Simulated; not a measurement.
# Is V3BiB antiperovskite a stable metal?

The plan: relax V3BiB antiperovskite, check its phonons, and, if the lattice is stable, compute its Eliashberg function and ρ(T).

Method: DFT PBEsol, scalar-relativistic, plane waves, PAW.

Report form: the programs' logs are mostly left out.

The structure was built from a prototype and need not be the compound's stable phase.

## 1. The structure

Symmetry: Pm-3m, No. 221, cubic system. The conventional cell has a = 4.322 Å, b = 4.322 Å, c = 4.322 Å, α = 90.00°, β = 90.00°, γ = 90.00°. Nearest to Bi lie 12 V at 3.06 Å. V has 2 B at 2.16 Å and 8 V at 3.06 Å and 4 Bi at 3.06 Å nearest. Nearest to B lie 6 V at 2.16 Å. Farther neighbours are not listed.

## 2. Rough relaxation

Large forces or a large pressure at the start call for a first relaxation with loose thresholds.

input.yaml reads:

```yaml
crystal:
  lattice:
    - [4.32168, 0.0, 0.0]
    - [0.0, 4.32168, 0.0]
    - [0.0, 0.0, 4.32168]
  atoms:
    - { symbol: Bi, position: [0.0, 0.0, 0.0] }
    - { symbol: V, position: [0.5, 0.5, 0.0] }
    - { symbol: V, position: [0.5, 0.0, 0.5] }
    - { symbol: V, position: [0.0, 0.5, 0.5] }
    - { symbol: B, position: [0.5, 0.5, 0.5] }
kpoints:
  mp_grid: { grid: [6, 6, 6] }
hamiltonian:
  xc: pbesol
scf:
  occupations: { method: gaussian, width: 0.1 }
output:
  forces: true
  stress: true
  eigenvalues: true
relax:
  adjacent_minimum: "off"
  f_tol: 0.05
  max_steps: 80
  cell: { stress_tol: 0.5 }
```

On the command line:

```sh
$ dft run input.yaml --threads 4 --pin off --max-ram 16384MiB --backend cpu --events-out ev --progress --plain --runs-dir out
```

Run time: 4.4 s. Hardware: 4 threads of Arm Neoverse V1, shared host; peak memory 0.43 GiB.

This run has no spin polarisation, although V can carry a moment.

Step by step:

```
step  energy less that of the first step (eV)  largest force component (eV/Å)  pressure (GPa)  volume (Å³)
   1                                   0.0000                          0.0000          -16.98        80.72
   2                                  -0.6283                          0.0000            1.86        69.48
   3                                  -0.6320                          0.0000           -0.47        70.44
  4*                                  -0.6281                          0.0000           -0.47        70.44
```

Relaxation steps marked * repeat the geometry before them on a plane-wave basis chosen anew for their cell, so energy and pressure can jump there.

The run keeps the 48 symmetry operations that it works with, so distortions that break them were not tested.

```csv
"conventional cell, symmetrised",before,after,change
a (Å),4.322,4.130,-4.4 %
b (Å),4.322,4.130,-4.4 %
c (Å),4.322,4.130,-4.4 %
volume (Å³/atom),16.14,14.09,-12.7 %
```

Final coordinates:

```xyz
5
Lattice="4.1300 0.0000 0.0000 0.0000 4.1300 0.0000 0.0000 0.0000 4.1300" Properties=species:S:1:pos:R:3 pbc="T T T"
Bi    0.0000    0.0000    0.0000
V     2.0650    2.0650    0.0000
V     2.0650    0.0000    2.0650
V     0.0000    2.0650    2.0650
B     2.0650    2.0650    2.0650
```

This step gave:

```yaml
pressure: -0.4720 GPa
volume_per_atom: 14.09 Å³
metallic_on_mesh: yes
gap_on_the_k_mesh: 0 eV
```

The largest force is now zero by symmetry and the largest stress component 0.47 GPa.

## 3. Relaxing cell and atoms

The structure is brought to rest under this functional.

input.yaml, the sections that differ from step 2:

```yaml
crystal:
  lattice:
    - [4.1299997562, 0.0, 0.0]
    - [0.0, 4.1299997562, 0.0]
    - [0.0, 0.0, 4.1299997562]
  atoms:
    - { symbol: Bi, position: [0.0, 0.0, 0.0] }
    - { symbol: V, position: [0.5, 0.5, 0.0] }
    - { symbol: V, position: [0.5, 0.0, 0.5] }
    - { symbol: V, position: [0.0, 0.5, 0.5] }
    - { symbol: B, position: [0.5, 0.5, 0.5] }
relax:
  adjacent_minimum: "off"
  f_tol: 0.005
  max_steps: 80
  cell: { stress_tol: 0.05 }
# kpoints, hamiltonian, scf, output: as in step 2
```

Wall time 4 s (4 threads); peak memory 0.43 GiB; 14 s of CPU time.

Little changed from the start: no atom moved by 0.005 Å and no cell edge by 0.1 %.

Numbers from this step:

| Quantity | Value |
| --- | --- |
| pressure | -0.001274 GPa |
| volume per atom | 14.05 Å³ |

The largest force is now zero by symmetry and the largest stress component 0.0013 GPa, small enough for phonons.

## 4. Lattice stability: q 2×2×2, k 4×4×4

Before any scattering is computed, the phonons show whether the structure is a minimum.

input.yaml reads:

```yaml
crystal:
  lattice:
    - [4.1260529677, 0.0, 0.0]
    - [0.0, 4.1260529677, 0.0]
    - [0.0, 0.0, 4.1260529677]
  atoms:
    - { symbol: Bi, position: [0.0, 0.0, 0.0] }
    - { symbol: V, position: [0.5, 0.5, 0.0] }
    - { symbol: V, position: [0.5, 0.0, 0.5] }
    - { symbol: V, position: [0.0, 0.5, 0.5] }
    - { symbol: B, position: [0.5, 0.5, 0.5] }
kpoints:
  mp_grid: { grid: [4, 4, 4] }
hamiltonian:
  xc: pbesol
scf:
  occupations: { method: methfessel_paxton, width: 0.2 }
output:
  eigenvalues: true
phonons:
  method: dfpt
  qmesh: [2, 2, 2]
  temperatures: { t_max: 1000, t_step: 50 }
  qpath:
    path:
      - [[0.0, 0.0, 0.0], [0.0, 0.5, 0.0], [0.5, 0.5, 0.0], [0.0, 0.0, 0.0], [0.5, 0.5, 0.5], [0.0, 0.5, 0.0]]
      - [[0.5, 0.5, 0.5], [0.5, 0.5, 0.0]]
    npoints: 10
```

The job ended after 65 s (4 threads; peak memory 0.63 GiB; 4.1 min of CPU time).

Numbers from this step:

```yaml
share_of_imaginary_modes_in_the_plain_interpolation_between_solved_wavevectors: 0.0586
highest_frequency_solved_or_plainly_interpolated: 714.1 cm⁻¹
```

Solved on the 2×2×2 mesh alone; all other wavevectors are interpolated. The phonon branches at the labelled points (cm⁻¹):

```
    point  branch 1  branch 2  branch 3  branch 4  branch 12  branch 13  branch 14  branch 15
        Γ         0         0         0       132        190        714        714        714
  halfway       -46       -46        78        89        215        673        709        709
        X      -100      -100        55        55        290        620        704        704
  halfway      -109       -40        81        94        289        601        653        704
        M      -117       -89        85        85        288        582        582        704
  halfway       -75        31        78        95        195        663        663        706
        Γ         0         0         0       132        190        714        714        714
  halfway        61        61       105       120        193        657        657        657
        R        83        83        83       112        294        572        572        572
  halfway        70        72        90        94        286        589        650        651
        X      -100      -100        55        55        290        620        704        704
jump to R        83        83        83       112        294        572        572        572
  halfway        48        85        85        90        287        577        577        649
        M      -117       -89        85        85        288        582        582        704
```

Lowest modes at the softest wavevector of the mesh. Modes at q = (0.000, 0.500, 0.500), with each element's share of the kinetic energy (negative means imaginary):

```csv
mode,frequency (cm⁻¹),Bi %,V %,B %
1,-117.1,0,81,19
2,-89.0,0,100,0
3,85.3,82,18,0
4,85.3,82,18,0
5,99.2,100,0,0
6,163.8,0,100,0
```

Displacements in mode 1 (-117.1 cm⁻¹), the largest set to 1, in the home cell:
```
Bi1  0.00  0.00  0.00
V2   0.00  0.00  0.00
V3   0.00  0.00  0.00
V4  -0.96  0.00  0.00
B5  -1.00  0.00  0.00
```

Displacements in mode 4 (85.3 cm⁻¹), the largest set to 1, in the home cell (x, y, z of the real part, then of the imaginary part):
```
Bi1  0.00  1.00 -0.87  0.00 -0.02 -0.02
V2   0.00  0.00  0.00  0.00  0.00  0.00
V3   0.00  0.00  0.00  0.00  0.00  0.00
V4   0.00 -0.83  0.95  0.00 -0.02 -0.02
B5   0.00  0.02 -0.02  0.00  0.00  0.00
```

Among the solved wavevectors the lowest mode, translations apart, is -117 cm⁻¹, imaginary.

## 5. Phonons: q 2×2×2, k 6×6×6

An imaginary mode on so few k-points may come from the sampling, so the phonons are repeated with another k mesh.

input.yaml: that of step 4 with these lines changed.

```diff
@@ -12,3 +12,3 @@
 kpoints:
-  mp_grid: { grid: [4, 4, 4] }
+  mp_grid: { grid: [6, 6, 6] }
 hamiltonian:
```

The mesh is denser.

Elapsed: 2.2 min, on 4 threads; peak memory 0.87 GiB; 8.6 min of CPU time.

This step gave:

```
share of imaginary modes in the plain interpolation between solved wavevectors : 0.0597
highest frequency, solved or plainly interpolated                              : 711.8 cm⁻¹
```

Solved on the 2×2×2 mesh alone; all other wavevectors are interpolated. The phonon branches at the labelled points (cm⁻¹):

```
    point  branch 1  branch 2  branch 3  branch 4  branch 12  branch 13  branch 14  branch 15
        Γ         0         0         0       130        189        712        712        712
  halfway       -40       -40        77        88        211        668        707        707
        X       -94       -94        55        55        289        610        703        703
  halfway      -121       -20        78        94        285        592        649        694
        M      -143       -78        86        86        287        574        574        685
  halfway       -82        36        74        94        193        658        658        701
        Γ         0         0         0       130        189        712        712        712
  halfway        61        61       103       122        182        649        649        650
        R        82        82        82       105        287        558        558        558
  halfway        70        71        89        96        279        579        640        641
        X       -94       -94        55        55        289        610        703        703
jump to R        82        82        82       105        287        558        558        558
  halfway        50        85        85        90        282        566        566        632
        M      -143       -78        86        86        287        574        574        685
```

Lowest modes at the softest wavevector of the mesh. The modes at q = (0.500, 0.500, 0.000) (shares of kinetic energy by element, %) (negative means imaginary):

```
mode  frequency (cm⁻¹)  Bi %  V %  B %
   1            -143.3     0   81   19
   2             -78.4     0  100    0
   3              86.1    83   17    0
   4              86.1    83   17    0
   5              98.4   100    0    0
   6             143.2     0  100    0
```

Displacements in mode 1 (-143.3 cm⁻¹), the largest set to 1, in the home cell:
```
Bi1  0.00  0.00  0.00
V2   0.00  0.00 -0.94
V3   0.00  0.00  0.00
V4   0.00  0.00  0.00
B5   0.00  0.00 -1.00
```

Displacements in mode 2 (-78.4 cm⁻¹), the largest set to 1, in the home cell:
```
Bi1  0.00  0.00  0.00
V2   0.00  0.00  0.00
V3  -1.00  0.00  0.00
V4   0.00  1.00  0.00
B5   0.00  0.00  0.00
```

The modes has structure finer than the step of the table below, so its rows give means over 50 cm⁻¹, whole bins alone (the curve runs from -152 to 743 cm⁻¹). Peaks (cm⁻¹: height): B 591.1: 0.0196, 692.4: 0.0270; Bi 90.0: 0.0609, 174.5: 0.0151; V 174.5: 0.123.

Phonopy on the run's constants, 13x13x13 mesh, Gaussian sigma 6.4 cm⁻¹. Modes against wavenumber; means over each step; values in 1/cm⁻¹/cell:

```
wavenumber (cm⁻¹)        B       Bi        V
             -100  0.00107   5.0e-5  0.00508
              -50   8.1e-4   8.6e-4  0.00681
                0   1.9e-4  0.00160  0.00276
               50   4.8e-4   0.0129   0.0115
              100  0.00111   0.0329   0.0245
              150  0.00126  0.00782   0.0656
              200  0.00113  0.00384   0.0373
              250   6.3e-4   1.5e-5   0.0131
              300   5.6e-5   8.0e-8  0.00546
              350        0        0        0
              400        0        0        0
              450        0        0        0
              500        0        0        0
              550  0.00345   8.0e-8   4.6e-5
              600   0.0175   4.4e-6   9.9e-4
              650   0.0153        0  0.00238
              700   0.0168        0  0.00351
```

No LO-TO term; unit eigenvectors of the mass-weighted matrix. Modes at Γ, with each element's share of the kinetic energy:

```
mode  frequency (cm⁻¹)  symmetry  Bi %  V %  B %
   1               0.0       T1u    56   41    3
   2               0.0       T1u    56   41    3
   3               0.0       T1u    56   41    3
   4             129.8       T1u    26   62   12
   5             129.8       T1u    26   62   12
   6             129.8       T1u    26   62   12
   7             186.4       T1u    18   80    2
   8             186.4       T1u    18   80    2
   9             186.4       T1u    18   80    2
  10             188.8       T2u     0  100    0
  11             188.8       T2u     0  100    0
  12             188.8       T2u     0  100    0
  13             711.8       T1u     0   17   83
  14             711.8       T1u     0   17   83
  15             711.8       T1u     0   17   83
```

Displacements in mode 6 (129.8 cm⁻¹), the largest set to 1:
```
Bi1 -0.04 -0.06 -0.32
V2   0.01  0.01  1.00
V3   0.01  0.19  0.06
V4   0.14  0.01  0.06
B5   0.13  0.18  0.96
```

Displacements in mode 15 (711.8 cm⁻¹), the largest set to 1:
```
Bi1  0.00  0.00  0.00
V2   0.00  0.00 -0.21
V3   0.00  0.01  0.01
V4   0.00  0.00  0.01
B5   0.00 -0.03  1.00
```

Among the solved wavevectors the lowest mode, translations apart, is -143 cm⁻¹, imaginary.

## 6. Phonons by linear response: Fermi–Dirac smearing of 0.3 eV

The phonons are repeated on the same meshes with a wide Fermi–Dirac smearing, to see whether the soft mode comes from sharp features of the Fermi surface.

input.yaml: that of step 5 with these lines changed.

```diff
@@ -16,3 +16,3 @@
 scf:
-  occupations: { method: methfessel_paxton, width: 0.2 }
+  occupations: { method: fermi_dirac, width: 0.3 }
 output:
```

The job ended after 2.6 min (4 threads; peak memory 0.95 GiB).

Numbers from this step:

| Item | Value |
| --- | --- |
| zero point energy | 0.2344 eV/cell |
| share of imaginary modes in the plain interpolation between solved wavevectors | 0 |
| highest frequency, solved or plainly interpolated | 703.6 cm⁻¹ |
| Debye temperature (second moment) | 614 K |

Solved on the 2×2×2 mesh alone; all other wavevectors are interpolated. The phonon branches at the labelled points (cm⁻¹):

```
    point  branch 1  branch 2  branch 3  branch 4  branch 12  branch 13  branch 14  branch 15
        Γ         0         0         0       132        191        704        704        704
  halfway        33        33        81       116        229        671        702        702
        X        73        73        75        75        308        630        701        701
  halfway        59        59        86        91        305        624        665        697
        M        18        34        82        82        307        619        619        693
  halfway        44        50        97       104        224        668        668        699
        Γ         0         0         0       132        191        704        704        704
  halfway        63        63       105       122        223        665        665        666
        R        78        78        78        80        318        617        617        617
  halfway        72        76        88       104        303        621        662        663
        X        73        73        75        75        308        630        701        701
jump to R        78        78        78        80        318        617        617        617
  halfway        57        81        81        91        308        618        618        660
        M        18        34        82        82        307        619        619        693
```

Among the solved wavevectors the lowest mode, translations apart, is 18.2 cm⁻¹, so these are real on this k mesh.

## 7. Summary of results

| Item | Value |
| --- | --- |
| phonon run of the rows without a label of their own | PBEsol, q 2×2×2, k 6×6×6 |
| softest mode on the q mesh | -143 cm⁻¹ at q = (0.5, 0.5, 0) |
| highest frequency, solved or plainly interpolated | 712 cm⁻¹ |

**Reading.** The lattice is dynamically unstable at this level: a mode at q = (0.5, 0.5, 0) is imaginary, 143i cm⁻¹, so no harmonic coupling constant or resistivity is defined for this structure. These meshes are coarse, and single modes of a metal can move by tens of cm⁻¹ with the k mesh. Spin–orbit coupling, left out here, matters for Bi. The phonon runs are not spin-polarised. The structure was built by hand as an ordered model, and its stability against other phases was not tested.

[Logs are printed without paths, hosts, clocks, repeated set-up lines and the standing remarks that a program may print on its own settings, such as how far it seeks lower states.]

[Hosts, paths, dates, database ids (printed as entryN), source tags and the programs' standing remarks are cut or masked in the printed files.]
